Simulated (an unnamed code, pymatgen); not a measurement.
## Powder indexing, worked

A single-phase powder gives the lines below with Co Kα1 X-rays, λ = 1.78896 Å. It contains Cd, Cu and Si. Its calculated density is 6.44 g/cm³.

Simulated with pymatgen: kinematic powder X-ray diffraction, neutral independent atoms without anomalous dispersion, Lorentz-polarisation factor of an unpolarised beam without monochromator; isotropic B of 0.81 Å² (Cd), 0.94 Å² (Cu) and 0.82 Å² (Si). Listed are lines of intensity 1 or more between 0° and 80°.

2θ in degrees (relative intensity): 28.632 (23), 38.156 (1.3), 41.053 (37), 41.168 (17), 43.570 (100), 55.064 (34), 57.377 (3.6), 59.544 (15), 63.232 (4.7), 70.927 (13), 71.008 (12), 76.698 (12)

Find the lattice, the cell and the symmetry.

A cell with tetragonal axes accounts for every line: 1/d² = (h² + k²)/a² + l²/c². Least squares over the listed lines gives 1/a² = 0.066763 and 1/c² = 0.009656 Å⁻².

```
2θ (°)  1/d² obs  hkl  1/d² calc
28.632   0.07642  101    0.07642
38.156   0.13353  110    0.13353
41.053   0.15367  103    0.15367
41.168   0.15449  004    0.15450
43.570   0.17215  112    0.17215
55.064   0.26706  200    0.26705
57.377   0.28802  114    0.28802
59.544   0.30817  105    0.30816
63.232   0.34347  211    0.34347
70.927   0.42072  213    0.42072
71.008   0.42155  204    0.42155
76.698   0.48114  116    0.48114
```

Cell: a = 3.8702 Å, c = 10.1766 Å; volume 152.4 Å³.

All indices obey h+k+l=2n, so the lattice is body-centred (I). The space group sets no further condition on zones or rows. Absences alone leave I4, I-4, I4/m, I422, I4mm, I-4m2, I-42m and I4/mmm; intensities must choose among them. The listed lines don't settle it: they also obey conditions that the true group lacks (for one, 00l: l=4n), since the lines that break them are weak, overlapped or out of range. Groups such as I4_1 and I4_122, each with conditions of its own, can't be excluded from this list.

The cell's mass is ρV/1.6605 = 591 u, which 2 × CdCu2Si2 (295.67 u each) matches.

The pattern was computed from this structure, CdCu2Si2, I4/mmm (no. 139):

| site | atom | x | y | z |
| --- | --- | --- | --- | --- |
| 2a | Cd | 0 | 0 | 0 |
| 4d | Cu | 1/2 | 0 | 1/4 |
| 4e | Si | 1/2 | 1/2 | 0.1139 |

The structure is made up (other elements in a known structure type) and was relaxed with DFT (PBEsol) in that symmetry; it need not be stable.

What the underlying runs cost (CdCu2Si2), all on 4 threads of Arm Neoverse V1, shared host:

| program | run | level | atoms | k-mesh | cutoff | wall time |
| --- | --- | --- | --- | --- | --- | --- |
| pymatgen | X-ray powder pattern | – | – | – | – | 1.6 s |
| unnamed code | cell relaxation | PBEsol, spin-polarised | 5 | 10×10×10 | 420 eV | 94 s |

[Logs are printed without paths, hosts, clocks, repeated set-up lines and the standing remarks that a program may print on its own settings, such as how far it seeks lower states.]

[A formula made up here can match a known compound.]
